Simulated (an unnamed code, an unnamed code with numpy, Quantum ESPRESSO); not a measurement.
# Quantum ESPRESSO and the unnamed code on the carriers of TiO2 (invented, CdI2 type), part 5 of 5

Wanted: the same band-edge quantities of TiO2 (invented, CdI2 type) from two programs at one cell.

Quantum ESPRESSO 7.5 and the unnamed code; DFT PBE, scalar-relativistic, plane waves, GBRV ultrasoft pseudopotentials (the session's first sound run).

So far. Step 8 (Modes, infrared intensities and the static constant …): The highest mode in this list at Γ, 577.0 cm⁻¹, is mostly motion of O (100 % of the kinetic energy). The infrared spectrum is led by the line at 115 cm⁻¹ (E_u L_3' I). Step 10 (Effective masses, the unnamed code): The refined gap is 2.637 eV, 41 meV under the value on the ground-state mesh, which misses an extremum.

## 12. Deformation potentials, the unnamed code

Numbers from this step:

```
modulus for uniform scaling (Voigt)     : 81.9 GPa
conduction volume potential             : 0.522 eV, from the deepest semicore band
valence volume potential                : 2.937 eV, from the deepest semicore band
longitudinal constants                  : 295.9, 295.9, 3 GPa, along x, y and z of the run's Cartesian frame, ions relaxed
effective acoustic potentials           : 1.54, 3.28 eV, electrons and holes, as the scattering model takes them: the volume part, with a shear part where a uniaxial potential or b and d were obtained; below cubic symmetry the r.m.s. over the strain directions that were run, each counted once
bulk modulus                            : 2.9 GPa
volume deformation potential of the gap : -2.415 eV, dE_gap/dlnV
```

Central differences at +-0.005; hydro per unit volume strain; mean over a degenerate set; potential at the nuclei: smooth potential under a Gaussian of 0.2 Å, mean over atoms; neither reference gives absolute potentials. Deformation, by row:

| strain | band | point | kx (Å⁻¹) | ky (Å⁻¹) | kz (Å⁻¹) | dE/d(strain), from the electrostatic potential at the nuclei (eV) | the same from the deepest semicore band (eV) | lowest branch less the mean (eV) | highest branch less the mean (eV) |
| --- | --- | --- | --- | --- | --- | --- | --- | --- | --- |
| hydro | conduction | A | 0 | 0 | -0.572 | -0.808 | 0.522 | 0 | 0 |
| hydro | conduction | K | -1.401 | 0 | 0 | -2.389 | -1.06 | - | - |
| hydro | conduction | L | -1.05 | 0.606 | -0.572 | 0.877 | 2.206 | - | - |
| hydro | valence | Γ-K 0.41 | -0.579 | 0 | 0 | 1.608 | 2.937 | - | - |
| xx | conduction | A | 0 | 0 | -0.572 | -1.218 | 0.773 | -2.043 | 2.043 |
| xx | conduction | K | -1.401 | 0 | 0 | -3.675 | -1.684 | - | - |
| xx | conduction | L | -1.05 | 0.606 | -0.572 | 1.592 | 3.583 | - | - |
| xx | conduction | L | 0 | -1.213 | -0.572 | 0.735 | 2.726 | - | - |
| xx | valence | Γ-K 0.41 | -0.579 | 0 | 0 | 2.505 | 4.495 | - | - |
| xx | valence | Γ-K 0.41 | -0.29 | -0.502 | 0 | 2.682 | 4.673 | - | - |
| zz | conduction | A | 0 | 0 | -0.572 | 0.016 | 0.02 | 0 | 0 |
| zz | conduction | K | -1.401 | 0 | 0 | 0.189 | 0.193 | - | - |
| zz | conduction | L | -1.05 | 0.606 | -0.572 | 0.017 | 0.021 | - | - |
| zz | valence | Γ-K 0.41 | -0.579 | 0 | 0 | -0.429 | -0.426 | - | - |

One per cent more volume, by uniform scaling, moves the gap of 2.64 eV by -24 meV.

## 13. Zone-centre phonons and dielectric response, the unnamed code

The force constants come from the linear response of the density to a displacement.

This step: DFT PBE, scalar-relativistic, plane waves, PAW; PAW set soft_1 (unnamed code).

Input file input.yaml:

```yaml
crystal:
  lattice:
    - [2.9907468134, 3.0e-10, 0.0]
    - [-1.4953734069, 2.5900627165, 0.0]
    - [0.0, 0.0, 5.496738145]
  atoms:
    - { symbol: Ti, position: [0.0, 0.0, 0.0] }
    - { symbol: O, position: [0.3333333333, 0.6666666667, 0.1754543007] }
    - { symbol: O, position: [0.6666666667, 0.3333333333, 0.8245456993] }
kpoints:
  mp_grid: { grid: [9, 9, 4] }
hamiltonian:
  xc: pbe
  pseudopotentials: { kind: paw, paw: { folder: soft_1 } }
scf:
  occupations: { method: fixed }
output:
  eigenvalues: true
phonons:
  method: dfpt
  dielectric: true
  rigid_motions: translations
```

Launch:

```bash
$ dft run input.yaml --threads 4 --pin off --max-ram 9216MiB --backend cpu --events-out ev --progress --plain --runs-dir out
```

Numbers of over 12 decimals in the logs are rounded to 6 here.

What it wrote:

```text
[...]
Crystal: 3 atoms, lattice volume = 42.579 Å³
Basis set: ecut = 420 eV, 823 PW (Γ), exchange–correlation on 40×40×80 points (8 copies of the dense FFT grid, shifted against one another)
Bands: 16, of which v1, the nominal top of the filled ones, is band 12 counted from 1 (11 counted from 0)
Symmetry: 12 space group operations
k-points: 95 of 324 (irreducible under 2 space group operations, time reversal used)
[...]
optical modes at Γ + LO–TO along q̂ = [1.0000, 0.0000, 0.0000]:
      ω (cm⁻¹)  modes    IR ((D/Å)²/amu)
[...]
optical modes at Γ + LO–TO along q̂ = [0.0000, 1.0000, 0.0000]:
      ω (cm⁻¹)  modes    IR ((D/Å)²/amu)
[...]
optical modes at Γ + LO–TO along q̂ = [0.0000, 0.0000, 1.0000]:
      ω (cm⁻¹)  modes    IR ((D/Å)²/amu)
        107.65      2           119.2911
        480.14      2             0.0000
        577.02      1             0.0000
        616.74      1             2.8534
[key lines of the parts left out:]
SCF converged after 10 iterations
Free energy (F): -3638.329464 eV
Fermi energy:    3.969681 eV
```

Run time: 16 s. Hardware: 4 threads of Intel Xeon Platinum 8488C (Sapphire Rapids), shared host; peak memory 0.8 GiB.

Numbers from this step:

| Item | Value |
| --- | --- |
| VBM k | 0.1111, 0.1111, 0 |
| CBM k | 0, 0, -0.5 |
| point group | -3m |

ε∞:

```
6.18 0.00 0.00
0.00 6.18 0.00
0.00 0.00 2.22
```

ε₀ (ions relaxed, fixed cell):

```
264.0   0.0   0.0
  0.0 264.0   0.0
  0.0   0.0   2.7
```

Born charge (rows field, columns displacement) (e), principal values of the symmetric part by kind of site:

```
atom  atoms with these values    low  middle   high   mean
 Ti1                        1   1.54    7.04   7.04   5.21
  O2                        2  -3.52   -3.52  -0.77  -2.60
```

In full for Ti1:

```
7.04 0.00 0.00
0.00 7.04 0.00
0.00 0.00 1.54
```

The ions raise the dielectric constant from 4.86 to 177, as means over the axes. At Γ itself the modes leave out the LO-TO term; with it the longitudinal polar modes lie above their transverse partners.

## 14. Outcome

| Property | Result |
| --- | --- |
| gap | 2.64 (Quantum ESPRESSO), 2.64 (unnamed code) eV |
| Seebeck, n-type 1e19 cm⁻³, 300 K | -512 (Quantum ESPRESSO), -510 (unnamed code) µV/K |
| Seebeck, p-type 1e19 cm⁻³, 300 K | 582 (Quantum ESPRESSO), 582 (unnamed code) µV/K |
| volume deformation potential of the gap | -2.42 (Quantum ESPRESSO), -2.42 (unnamed code) eV |
| bulk modulus | 2.2 (Quantum ESPRESSO), 2.9 (unnamed code) GPa |
| ε∞ | 4.86 (Quantum ESPRESSO), 4.86 (unnamed code) |
| static dielectric constant | 156 (Quantum ESPRESSO), 177 (unnamed code) |

The gaps differ by 2 meV. Among the quantities of the table that exceed 0.2 in their units, and the masses, the largest relative difference is in the bulk modulus (24 %), and the median over these 7 is 0.0 %. The programs use different potentials, which explains part of the differences. The dielectric responses stand on different k-meshes in the two programs, which bears on ε∞ and the Born charges. Potentials of a single edge depend on each program's reference level, so only differences of edges are ranked here. The runs shown took, of CPU time, 73 s in the unnamed code, on shared hosts. The structure was relaxed in Quantum ESPRESSO beforehand. The strained runs behind the potentials are not shown. Semilocal functionals usually give gaps that are too small, and light masses that are too light along with them. The structure was built on a prototype and is not known to exist; its stability against other structures was not tested. Heavy hole masses rest on level differences of a few meV, which the changing plane-wave count disturbs at this cutoff; they can be off by a quarter.

[Launcher and loader lines and one remark on files are left out of these logs.]

[Logs are printed without paths, hosts, clocks, repeated set-up lines and the standing remarks that a program may print on its own settings, such as how far it seeks lower states.]

[Hosts, paths, dates, database ids (printed as entryN), source tags and the programs' standing remarks are cut or masked in the printed files.]
